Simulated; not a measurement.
# AlN (F-43m): F_N, q = −1

Aim: the structure, spin and electronic states of F_N in AlN (F-43m) with charge −1. The model is a cell of 54 host atoms with 1 N taken out and 1 F put in.

Calculated with an electronic-structure code; plane-wave PAW DFT, r2SCAN, HSE06 and PBE0; relaxation and single points of a defect supercell at fixed charge in a uniform background.

**1. The structure**

The cell holds 54 atoms: 27 Al, 26 N and 1 F. Its edges and angles: a = 9.269 Å, b = 9.269 Å, c = 9.269 Å, α = 60.0°, β = 60.0°, γ = 60.0°. It derives from AlN (space group F-43m). Nearest the centre at fractional (0.417, 0.417, 0.417): F28 at 0.00 Å, Al29 at 1.89 Å, Al45 at 1.89 Å, Al33 at 1.89 Å, Al27 at 1.89 Å, N30 at 3.09 Å, N24 at 3.09 Å, N12 at 3.09 Å. The cell carries charge −1.

As a file:

```xyz
54
Lattice="0.0000 6.5542 6.5542 6.5542 0.0000 6.5542 6.5542 6.5542 0.0000" Properties=species:S:1:pos:R:3 pbc="T T T"
Al    0.0000    0.0000    0.0000
N     1.0924    1.0924    1.0924
Al    2.1847    2.1847    0.0000
N     3.2771    3.2771    1.0924
Al    4.3695    4.3695    0.0000
N     5.4618    5.4618    1.0924
Al    2.1847    0.0000    2.1847
N     3.2771    1.0924    3.2771
Al    4.3695    2.1847    2.1847
N     5.4618    3.2771    3.2771
Al    6.5542    4.3695    2.1847
N     7.6466    5.4618    3.2771
Al    4.3695    0.0000    4.3695
N     5.4618    1.0924    5.4618
Al    6.5542    2.1847    4.3695
N     7.6466    3.2771    5.4618
Al    8.7389    4.3695    4.3695
N     9.8313    5.4618    5.4618
Al    0.0000    2.1847    2.1847
N     1.0924    3.2771    3.2771
Al    2.1847    4.3695    2.1847
N     3.2771    5.4618    3.2771
Al    4.3695    6.5542    2.1847
N     5.4618    7.6466    3.2771
Al    2.1847    2.1847    4.3695
N     3.2771    3.2771    5.4618
Al    4.3695    4.3695    4.3695
F     5.4618    5.4618    5.4618
Al    6.5542    6.5542    4.3695
N     7.6466    7.6466    5.4618
Al    4.3695    2.1847    6.5542
N     5.4618    3.2771    7.6466
Al    6.5542    4.3695    6.5542
N     7.6466    5.4618    7.6466
Al    8.7389    6.5542    6.5542
N     9.8313    7.6466    7.6466
Al    0.0000    4.3695    4.3695
N     1.0924    5.4618    5.4618
Al    2.1847    6.5542    4.3695
N     3.2771    7.6466    5.4618
Al    4.3695    8.7389    4.3695
N     5.4618    9.8313    5.4618
Al    2.1847    4.3695    6.5542
N     3.2771    5.4618    7.6466
Al    4.3695    6.5542    6.5542
N     5.4618    7.6466    7.6466
Al    6.5542    8.7389    6.5542
N     7.6466    9.8313    7.6466
Al    4.3695    4.3695    8.7389
N     5.4618    5.4618    9.8313
Al    6.5542    6.5542    8.7389
N     7.6466    7.6466    9.8313
Al    8.7389    8.7389    8.7389
N     9.8313    9.8313    9.8313
```

The host's dielectric constants go in as inputs: 4.64 for the electrons alone, 8.51 with the ions, computed on the host (DFPT, PBEsol, on the r2SCAN cell), and a cell off the functional's own equilibrium shifts the ionic part.

The cell's shortest repeat is 9.3 Å.

The run is spin-polarised, with the moment locked to 1 μB.

**2. Relaxation, r2SCAN**

Random displacements of about 0.05 Å break the site symmetry at the start, so that the relaxation can reach a distorted minimum if there is one. Forces are taken at one point at (¼, ¼, ¼). The cell holds 1 electron more than the neutral one, with a uniform background that keeps it neutral on the whole. The electron count is odd, so at least one spin is unpaired; this run locks the moment at 1 μB.

Contents of qm1_M1.relax/input.yaml:

```yaml
crystal:
  lattice:
    - [0.0, 2.18472995, 2.18472995]
    - [2.18472995, 0.0, 2.18472995]
    - [2.18472995, 2.18472995, 0.0]
  atoms:
    - { symbol: Al, position: [0.0, 0.0, 0.0] }
    - { symbol: "N", position: [0.25, 0.25, 0.25] }
  supercell: [3, 3, 3]
  defects: [{ substitution: { at: 27, symbol: F } }]
total_charge: -1
basis:
  ecutwfc: 500
  xc_grid: 2
hamiltonian:
  xc: r2scan
  pseudopotentials: { kind: paw, paw: { folder: soft_1 } }
kpoints:
  mp_grid: { grid: [1, 1, 1], shift: [0.25, 0.25, 0.25] }
magnetization:
  spin_polarized: true
  initial_magnetization: 1
  spin_locking: { lock_magnetization: hard }
scf:
  occupations: { method: fixed }
  max_iter: 80
output:
  forces: true
  charged_corrections:
    epsilon: 4.64
    static_epsilon: 8.51
    defect_position: [0.416667, 0.416667, 0.416667]
relax:
  f_tol: 0.02
  max_steps: 60
  random_displacement: { amplitude: 0.05, seed: 3288 }
checkpoint:
  write: "../qm1_M1.relax.run"
  compress: false
  write_wavefunctions: true
  write_every: 100000
```

On the command line:

```
> dft run input.yaml --threads 8 --pin off --max-ram 18841MiB --backend cpu --events-out ev --progress --plain --runs-dir out
```

Numbers of over 12 decimals in the logs are rounded to 6 here.

Log:

```text
[... repeated set-up lines and file paths are left out, and long positions are rounded to six places ...]
Warning: This run holds its total moment fixed (magnetization.spin_locking.lock_magnetization: hard) and mixes its density by anderson or broyden (scf.mixing.algorithm, typed or taken by auto). [...]
Engine: dft, aarch64-unknown-linux-gnu
Pseudopotentials: kind: paw
Pseudopotential: Al, paw, valence charge 3, recommended cutoff 500 eV (meta_gga), soft_1/Al.paw
Pseudopotential: N, paw, valence charge 5, recommended cutoff 500 eV (meta_gga), soft_1/N.paw
Pseudopotential: F, paw, valence charge 7, recommended cutoff 500 eV (meta_gga), soft_1/F.paw
Functional definition: r2SCAN
  parameter k0 = 0.174
  parameter k1 = 0.065
  parameter a1 = 4.9479
  exchange = r2scan_x(k0 = k0, k1 = k1, a1 = a1)
  correlation = r2scan_c
Crystal: 54 atoms, lattice volume = 563.102 Å³
Basis set: ecut = 500 eV, 14331 PW (Γ), exchange–correlation on 144×144×144 points (8 copies of the dense FFT grid, shifted against one another)
Bands: 164, of which v1, the nominal top of the filled ones, is band 110 counted from 1 (109 counted from 0)
Symmetry: 1 space group operations
k-points: 1
Non-local potential: Al, projectors of the file, l = 0: 2, l = 1: 2, l = 2: 1
Non-local potential: N, projectors of the file, l = 0: 2, l = 1: 2, l = 2: 1
Non-local potential: F, projectors of the file, l = 0: 2, l = 1: 2, l = 2: 1
PAW form: soft (Blöchl's): semilocal exchange-correlation on the pseudo side does not see the compensation charge
PAW frozen core: Al, regenerated for the run's functional (the file was generated under x = pbe(κ = 0.804, μ = 0.219515), c = pbe(β = 0.066725))
PAW frozen core: N, regenerated for the run's functional (the file was generated under x = pbe(κ = 0.804, μ = 0.219515), c = pbe(β = 0.066725))
PAW frozen core: F, regenerated for the run's functional (the file was generated under x = pbe(κ = 0.804, μ = 0.219515), c = pbe(β = 0.066725))
PAW one-centre angular grid: Al, 302 points (default); XC on 160 Gauss nodes
PAW one-centre angular grid: N, 302 points (default); XC on 160 Gauss nodes
PAW one-centre angular grid: F, 302 points (default); XC on 160 Gauss nodes
Initial density: superposition of atomic densities (chi_scale 0.1, normalization cell, long waves kept (reshape's long-wave potential 0.46 eV rms))
Starting moments: Σ|m| = 1 μB on 54 of 54 sites
Initial wavefunctions: pseudopotential atomic-orbital guess
Functional: x = r2scan, c = r2scan; τ floored in thin density (d = 2e-4 eV/Å³)
SCF iter   1: F=—  HF=-25513.838507 eV  |F-HF|=—  |Δ(HF+E_count)|=         —  Δρ=7.83e-2 (↑7.72e-2 ↓7.83e-2)  dr2=1.89e2  dr2_τ=3.94e0  dr2_m=1.20e-2  M=1.000 μB ∫|m|=1.001 μB  β_m=1.20  ethr=3.10e-3  ⟨swp⟩=5.0  Hψ=1084  notcnv=0  defer=104
preconditioner: auto → Resta (q_TF=auto, 2.331 Å⁻¹)  ε∞=3.3  [insulator: Δε(μ)=0.144 eV  Ē_g=15.327 eV  n_scr=112 (ndim 8)  ℏωp=23.2 eV  f_vac=0.000  ε∞_Penn≈3.3]
spin=Collinear: Resta preconditioning applied to the charge; magnetization (m = ρ↑ − ρ↓) channel mixes plain (no charge-response kernel on spin).
SCF iter   2: F=—  HF=-25476.951253 eV  |F-HF|=—  |Δ(HF+E_count)|=    3.69e1  Δρ=3.50e-2 (↑3.50e-2 ↓3.50e-2)  dr2=4.27e1  dr2_τ=3.65e-1  dr2_m=2.64e-3  M=1.000 μB ∫|m|=1.140 μB  β_m=1.20  ethr=3.10e-3  ⟨swp⟩=3.5  Hψ=755  notcnv=0  defer=104  κ⁻¹=1.0e0(r=1)
SCF iter   3: F=—  HF=-25470.493690 eV  |F-HF|=—  |Δ(HF+E_count)|=    6.46e0  Δρ=1.93e-2 (↑1.93e-2 ↓1.93e-2)  dr2=6.40e0  dr2_τ=7.19e-2  dr2_m=1.47e-3  M=1.000 μB ∫|m|=1.188 μB  β_m=1.20  ethr=3.10e-3  ⟨swp⟩=3.0  Hψ=594  notcnv=0  defer=103  κ⁻¹=7.0e-2(r=2)
SCF iter   4: F=—  HF=-25470.611965 eV  |F-HF|=—  |Δ(HF+E_count)|=   1.18e-1  Δρ=1.26e-2 (↑1.26e-2 ↓1.25e-2)  dr2=1.92e0  dr2_τ=2.67e-2  dr2_m=1.78e-3  M=1.000 μB ∫|m|=1.175 μB  β_m=1.20  ethr=2.92e-3  ⟨swp⟩=2.0  Hψ=356  notcnv=0  defer=104  κ⁻¹=5.5e-3(r=3)
SCF iter   5: F=—  HF=-25470.718655 eV  |F-HF|=—  |Δ(HF+E_count)|=   1.07e-1  Δρ=3.35e-3 (↑3.35e-3 ↓3.25e-3)  dr2=2.56e-1  dr2_τ=2.15e-3  dr2_m=1.27e-3  M=1.000 μB ∫|m|=1.235 μB  β_m=1.20  ethr=8.78e-4  ⟨swp⟩=3.0  Hψ=466  notcnv=0  defer=105  κ⁻¹=5.4e-4(r=4)
SCF iter   6: F=—  HF=-25470.746754 eV  |F-HF|=—  |Δ(HF+E_count)|=   2.81e-2  Δρ=1.48e-3 (↑1.48e-3 ↓1.42e-3)  dr2=7.95e-2  dr2_τ=2.82e-4  dr2_m=4.82e-4  M=1.000 μB ∫|m|=1.326 μB  β_m=1.20  ethr=1.17e-4  ⟨swp⟩=3.0  Hψ=464  notcnv=0  defer=105  κ⁻¹=1.9e-4(r=5)
SCF iter   7: F=—  HF=-25470.758212 eV  |F-HF|=—  |Δ(HF+E_count)|=   1.15e-2  Δρ=6.98e-4 (↑6.33e-4 ↓6.98e-4)  dr2=1.20e-2  dr2_τ=9.07e-5  dr2_m=1.52e-4  M=1.000 μB ∫|m|=1.449 μB  β_m=1.20  ethr=3.63e-5  ⟨swp⟩=4.0  Hψ=468  notcnv=0  defer=105  κ⁻¹=7.0e-5(r=6)
SCF iter   8: F=—  HF=-25470.761291 eV  |F-HF|=—  |Δ(HF+E_count)|=   3.08e-3  Δρ=3.67e-4 (↑3.48e-4 ↓3.67e-4)  dr2=3.45e-3  dr2_τ=1.66e-5  dr2_m=7.20e-5  M=1.000 μB ∫|m|=1.466 μB  β_m=1.20  ethr=5.49e-6  ⟨swp⟩=2.5  Hψ=463  notcnv=0  defer=105  κ⁻¹=1.6e-5(r=7)
SCF iter   9: F=—  HF=-25470.762322 eV  |F-HF|=—  |Δ(HF+E_count)|=   1.03e-3  Δρ=2.20e-4 (↑2.20e-4 ↓2.06e-4)  dr2=1.22e-3  dr2_τ=6.82e-6  dr2_m=1.59e-5  M=1.000 μB ∫|m|=1.448 μB  β_m=1.20  ethr=1.58e-6  ⟨swp⟩=3.0  Hψ=510  notcnv=0  defer=105  κ⁻¹=3.6e-6(r=8)
SCF iter  10: F=—  HF=-25470.762666 eV  |F-HF|=—  |Δ(HF+E_count)|=   3.43e-4  Δρ=1.21e-4 (↑1.21e-4 ↓1.08e-4)  dr2=3.83e-4  dr2_τ=1.83e-6  dr2_m=4.55e-6  M=1.000 μB ∫|m|=1.445 μB  β_m=1.20  ethr=5.57e-7  ⟨swp⟩=3.0  Hψ=462  notcnv=0  defer=105  κ⁻¹=4.5e-6(r=8)
SCF iter  11: F=—  HF=-25470.762836 eV  |F-HF|=—  |Δ(HF+E_count)|=   1.70e-4  Δρ=5.90e-5 (↑5.90e-5 ↓5.51e-5)  dr2=8.96e-5  dr2_τ=3.19e-7  dr2_m=1.66e-6  M=1.000 μB ∫|m|=1.449 μB  β_m=1.20  ethr=1.75e-7  ⟨swp⟩=3.0  Hψ=435  notcnv=0  defer=105  κ⁻¹=1.2e-5(r=8)
SCF iter  12: F=—  HF=-25470.762880 eV  |F-HF|=—  |Δ(HF+E_count)|=   4.48e-5  Δρ=3.12e-5 (↑3.12e-5 ↓3.07e-5)  dr2=2.34e-5  dr2_τ=1.01e-7  dr2_m=3.56e-7  M=1.000 μB ∫|m|=1.454 μB  β_m=1.20  ethr=4.09e-8  ⟨swp⟩=3.0  Hψ=457  notcnv=0  defer=105  κ⁻¹=7.3e-6(r=8)
SCF iter  13: F=—  HF=-25470.762898 eV  |F-HF|=—  |Δ(HF+E_count)|=   1.79e-5  Δρ=1.86e-5 (↑1.86e-5 ↓1.72e-5)  dr2=6.79e-6  dr2_τ=4.73e-8  dr2_m=1.07e-7  M=1.000 μB ∫|m|=1.456 μB  β_m=1.20  ethr=4.57e-9  ⟨swp⟩=5.0  Hψ=780  notcnv=0  κ⁻¹=2.9e-5(r=8)
SCF iter  14: F=—  HF=-25470.762901 eV  |F-HF|=—  |Δ(HF+E_count)|=   3.10e-6  Δρ=1.28e-5 (↑1.28e-5 ↓1.25e-5)  dr2=3.37e-6  dr2_τ=2.42e-8  dr2_m=2.30e-8  M=1.000 μB ∫|m|=1.457 μB  β_m=1.20  ethr=3.10e-9  ⟨swp⟩=4.0  Hψ=723  notcnv=0  κ⁻¹=9.6e-6(r=8)
[...]
SCF iter   3: F=—  HF=-25474.657787 eV  |F-HF|=—  |Δ(HF+E_count)|=   9.25e-5  Δρ=7.02e-5 (↑6.28e-5 ↓7.02e-5)  dr2=1.17e-4  dr2_τ=8.03e-7  dr2_m=4.83e-7  M=1.000 μB ∫|m|=1.260 μB  β_m=1.20  ethr=2.21e-7  ⟨swp⟩=2.0  Hψ=398  notcnv=0  defer=97  κ⁻¹=1.4e-1(r=2)
SCF iter   4: F=—  HF=-25474.657793 eV  |F-HF|=—  |Δ(HF+E_count)|=   6.74e-6  Δρ=2.66e-5 (↑2.66e-5 ↓2.63e-5)  dr2=1.35e-5  dr2_τ=1.18e-7  dr2_m=9.96e-7  M=1.000 μB ∫|m|=1.260 μB  β_m=1.20  ethr=5.33e-8  ⟨swp⟩=2.0  Hψ=396  notcnv=0  defer=97  κ⁻¹=8.5e-3(r=3)
SCF iter   5: F=—  HF=-25474.657557 eV  |F-HF|=—  |Δ(HF+E_count)|=   2.37e-4  Δρ=1.69e-5 (↑1.69e-5 ↓1.59e-5)  dr2=7.73e-6  dr2_τ=3.91e-8  dr2_m=7.57e-8  M=1.000 μB ∫|m|=1.261 μB  β_m=1.20  ethr=6.19e-9  ⟨swp⟩=3.0  Hψ=425  notcnv=0  defer=97  κ⁻¹=7.0e-4(r=4)
SCF iter   6: F=—  HF=-25474.657557 eV  |F-HF|=—  |Δ(HF+E_count)|=   2.43e-7  Δρ=5.95e-6 (↑5.81e-6 ↓5.95e-6)  dr2=6.47e-7  dr2_τ=6.45e-9  dr2_m=2.58e-8  M=1.000 μB ∫|m|=1.262 μB  β_m=1.20  ethr=3.53e-9  ⟨swp⟩=2.5  Hψ=397  notcnv=0  defer=97  κ⁻¹=1.2e-4(r=5)
SCF iter   7: F=—  HF=-25474.657557 eV  |F-HF|=—  |Δ(HF+E_count)|=   3.34e-7  Δρ=3.28e-6 (↑3.28e-6 ↓3.07e-6)  dr2=1.93e-7  dr2_τ=1.53e-9  dr2_m=5.51e-9  M=1.000 μB ∫|m|=1.262 μB  β_m=1.20  ethr=2.95e-10  ⟨swp⟩=2.0  Hψ=396  notcnv=0  defer=97  κ⁻¹=8.7e-5(r=6)
SCF iter   8: F=—  HF=-25474.657557 eV  |F-HF|=—  |Δ(HF+E_count)|=   7.55e-8  Δρ=1.67e-6 (↑1.64e-6 ↓1.67e-6)  dr2=4.60e-8  dr2_τ=5.67e-10  dr2_m=4.19e-10  M=1.000 μB ∫|m|=1.262 μB  β_m=1.20  ethr=4.57e-11  ⟨swp⟩=4.0  Hψ=777  notcnv=0  κ⁻¹=1.7e-5(r=7)
SCF iter   9: F=-25474.657557 eV  HF=-25474.657557 eV  |F-HF|=1.96e-9  |Δ(HF+E_count)|=   1.23e-8  Δρ=7.05e-7 (↑6.93e-7 ↓7.05e-7)  dr2=6.78e-9  dr2_τ=9.21e-11  dr2_m=7.82e-11  M=1.000 μB ∫|m|=1.262 μB  ethr=2.10e-11  ⟨swp⟩=3.0  Hψ=720  notcnv=0
SCF 21 converged in 9 iterations: F = -25474.657557 eV  dr2 = 6.78e-9
relax step  21: F+E_penalty+E_count = -25474.65755700 eV  Δ(F+E_penalty+E_count) = -5.516e-4 eV  max|allowed force component| = 1.342e-2 eV/Å  Δτ_max = 0.0074 Å  (9 SCF iters, accepted)
NSCF: frozen V_eff on 1 k-points
the band table was solved once a step of the walk had ended and its energy, with any forces and stress, was formed, with the checks that follow a solve (1888 applications of the Hamiltonian). They found nothing against the state; [...]
iter 1 solved again at ethr=3.10e-12 eV; its pass at ethr=3.10e-3 eV (dr2=6.79e-9 eV) is discarded
SCF iter   1: F=—  HF=-25474.657557 eV  |F-HF|=—  |Δ(HF+E_count)|=         —  Δρ=7.05e-7 (↑6.93e-7 ↓7.05e-7)  dr2=6.77e-9  dr2_τ=9.20e-11  dr2_m=7.81e-11  M=1.000 μB ∫|m|=1.262 μB  β_m=1.20  ethr=3.10e-12  ⟨swp⟩=1.0  Hψ=914  notcnv=0
SCF iter   2: F=-25474.657557 eV  HF=-25474.657557 eV  |F-HF|=1.35e-9  |Δ(HF+E_count)|=   1.59e-9  Δρ=5.03e-7 (↑5.03e-7 ↓5.03e-7)  dr2=3.57e-9  dr2_τ=4.93e-11  dr2_m=6.74e-12  M=1.000 μB ∫|m|=1.262 μB  ethr=3.09e-12  ⟨swp⟩=2.0  Hψ=555  notcnv=0
SCF 22 converged in 2 iterations: F = -25474.657557 eV  dr2 = 3.57e-9
NSCF: frozen V_eff on 1 k-points
the band table was solved once a step of the walk had ended and its energy, with any forces and stress, was formed, with the checks that follow a solve (1279 applications of the Hamiltonian). They found nothing against the state; [...]
SCF converged after 2 iterations
Stability not checked: this state was not tested for a lower state beside it, because the mixer in use, unlike msr1, does not test its closes by its own steps (another_mixer; see scf.mixing.algorithm and scf.lower_state_search)
Magnetization: 1.0000 μB (110.0000 up, 109.0000 down)
Absolute magnetization: 1.2689 μB (∫|ρ↑−ρ↓|, with the PAW one-centre terms)
Spin contamination: 0.0259 ħ² per cell (⟨S²⟩ above its minimum at these occupations)
Per-site moments (μB) at R_I (Å): [(0.000455211, 0.778565), (0.000547956, 0.773652), (-0.000365963, 0.765681), [... 51 left out ...]
Free energy (F): -25474.657557 eV
Harris-Foulkes:  -25474.657557 eV  (|F-HF|=1.35e-9)
Internal energy: -25474.657557 eV  (E = F + TS)
E sigma→0 (E₀):  -25474.657557 eV
Fermi energy:    10.300438 (↑ 10.300438, ↓ 7.897078) eV
--- Per-component energies (eV) ---
  E_band       = 290.614698
  E_kinetic    = 4358.302475
  E_local      = -6324.860199  (includes V_loc(G=0)·N_el)
  E_nonlocal   = 1232.394315
  E_hartree    = 2399.804544
  E_xc         = -2627.016036
  E_vxc        = -3224.448432  (∫ρ·V_xc dr)
  E_paw        = -16415.466402  (= ΣΔE_a)
  E_vpaw       = -723.606000  (= ΣTr[D̂ρ^β])
  E_aug_tail   = 0.000236  (compensation charges beyond the density's cutoff)
  E_vtau       = 173.223259  (kinetic-family band-sum trace: ∫τ·v_τ [+ j·A + Jᵃ·Aᵃ] dr)
  E_ewald      = -8095.393494
  E_core_change = -2.422995  (= ΣΔE_core)
  E_smearing   = -0.000000  (= −TS)
  E_closure    = 0.000000  (closes the sum)
  E_deformation_potential = -17.163391  (in the stress; not in F)
  Σ components = -25474.657557   (vs F -25474.657557, Δ=0.00e0)
--- Forces (eV/Å), atoms counted from 1 ---
  atom   1  Al     0.00202693     0.00070694    -0.00004001
  atom   2  N      0.00060972     0.00045619    -0.00099044
  [... 9 atoms left out ...]
  atom  12  N     -0.00059954    -0.00179645    -0.00022245
  [... 3 atoms left out ...]
  atom  16  N     -0.00275643     0.00233148    -0.00150647
  [... 10 atoms left out ...]
  atom  27  Al    -0.00212591    -0.00063250    -0.00037610
  atom  28  F     -0.00779693     0.00511356    -0.00213448
  atom  29  Al     0.01312332    -0.00212598     0.00023883
  atom  30  N     -0.00396601    -0.00303168     0.00283646
  [... 2 atoms left out ...]
  atom  33  Al     0.00169822     0.00559207    -0.00042607
  atom  34  N      0.00065506     0.00343778     0.00160346
  [... 10 atoms left out ...]
  atom  45  Al     0.00505767    -0.00480109     0.00678837
  atom  46  N      0.00226855    -0.00037383    -0.00540853
  [... 8 atoms left out ...]
  max |Σ_I F_I| component: 1.56e-2 eV/Å
--- Charged-cell corrections in eV (Makov–Payne, q = -1.000 e, ε = 8.510) ---
  F (periodic)     = -25474.657557  (uncorrected; the corrections below are reported, never added to it)
  E_corr1          = +0.295917  (monopole, q²α_M/2εL)
  F Makov-Payne    = -25474.361640  (F + E_corr1; no measured alignment; for a localised charge, not one spread in a band: unchecked)
  no potential alignment in this run, which stands beside a crystal: run the host's input off dft write-host-input, and read the two finished runs by dft place-levels (neither reads a slab, a wire or a sheet, whose cell leaves a vacuum)
--- Band table (eV) ---
  k-point 0 ↑: bands = ["-19.7543", "-8.8750", "-8.1691", "-7.8135", [... 156 left out ...] "18.3321", "18.4092", "18.6086", "18.8034"]
  k-point 0 ↓: bands = ["-19.7428", "-8.8588", "-8.1501", "-7.7891", [... 156 left out ...] "18.4280", "18.4539", "18.6452", "18.8447"]
--- Relaxed structure (21 steps of the walk, 19 accepted, 0 SCFs on fresh bases) ---
  F+E_penalty+E_count = -25474.65755700 eV   max|allowed force component| = 1.342e-2 eV/Å
  atoms:
    - { symbol: Al, position: [-0.002624, 0.002477, -0.003632] }
    - { symbol: N, position: [0.082309, 0.084801, 0.080163] }
    [... 9 atoms left out ...]
    - { symbol: N, position: [0.075150, 0.422274, 0.750607] }
    [... 3 atoms left out ...]
    - { symbol: N, position: [0.089060, 0.746809, 0.412844] }
    [... 10 atoms left out ...]
    - { symbol: Al, position: [0.329376, 0.336866, 0.342083] }
    - { symbol: F, position: [0.548670, 0.288018, 0.547909] }
    - { symbol: Al, position: [0.321811, 0.326736, 0.679047] }
    - { symbol: N, position: [0.402724, 0.424686, 0.760196] }
    [... 2 atoms left out ...]
    - { symbol: Al, position: [0.347785, 0.655337, 0.327075] }
    - { symbol: N, position: [0.414218, 0.751219, 0.418400] }
    [... 10 atoms left out ...]
    - { symbol: Al, position: [0.676820, 0.345671, 0.318925] }
    - { symbol: N, position: [0.763798, 0.423636, 0.407824] }
    [... 8 atoms left out ...]
```

Run time: 3.1 min. Hardware: 8 threads of Arm Neoverse V2, shared host; peak memory 1.9 GiB; 24 min of CPU time.

Relaxation path:

```csv
step,energy less that of the first step (eV),largest force component (eV/Å)
1,0.0000,2.6396
2,-1.4097,1.4267
3,-2.5102,1.6184
4,-2.9218,1.3304
5,-3.0967,0.5392
6,-3.1960,0.4393
7,-3.2967,0.6375
8,-3.4115,0.4496
9,-3.4795,0.4831
10,-3.5628,0.4901
11,-3.6135,0.4210
12,-3.6527,0.4454
13,-3.7196,0.3777
14,-3.7846,0.3238
15,-3.8310,0.3446
16,-3.7900,0.7208
17,-3.8805,0.1744
18,-3.8743,0.2161
19,-3.8933,0.0544
20,-3.8941,0.0458
21,-3.8947,0.0134
```

Relaxation steps 16, 18 were tried and not accepted.

The atoms that moved most (Å, from the sites as typed, ahead of the random displacement, the mean shift of all atoms taken out):

```csv
atom,dx,dy,dz,length
F28,0.021,1.723,0.021,1.723
Al45,-0.009,-0.031,0.147,0.150
N46,-0.008,0.030,0.135,0.139
N30,0.124,-0.027,-0.039,0.133
Al29,0.042,0.003,-0.119,0.127
Al33,-0.111,0.051,0.020,0.124
N40,-0.103,-0.040,0.045,0.119
N24,0.010,0.006,-0.114,0.114
```

The largest force component ends at 0.0134 eV/Å, within the tolerance of 0.02 eV/Å. The energy fell by 3.89 eV, counted from the randomly displaced start.

Neighbours of F28 at the end:

```csv
atom,distance (Å)
Al29,1.776
Al45,1.783
Al47,2.084
Al41,2.133
N30,2.329
N40,2.347
N46,2.351
N24,2.366
```

[end of part 1 of 3]

[Logs are printed without paths, hosts, clocks, repeated set-up lines and the standing remarks that a program may print on its own settings, such as how far it seeks lower states.]

[Hosts, paths, dates, database ids (printed as entryN), source tags and the programs' standing remarks are cut or masked in the printed files.]

[A defect's name tells the site on which it was built; relaxed atoms can leave that site.]

[For some hosts the program warned that the k-mesh of the response run may be too coarse for force constants and the static dielectric constant; such warnings are not shown here.]
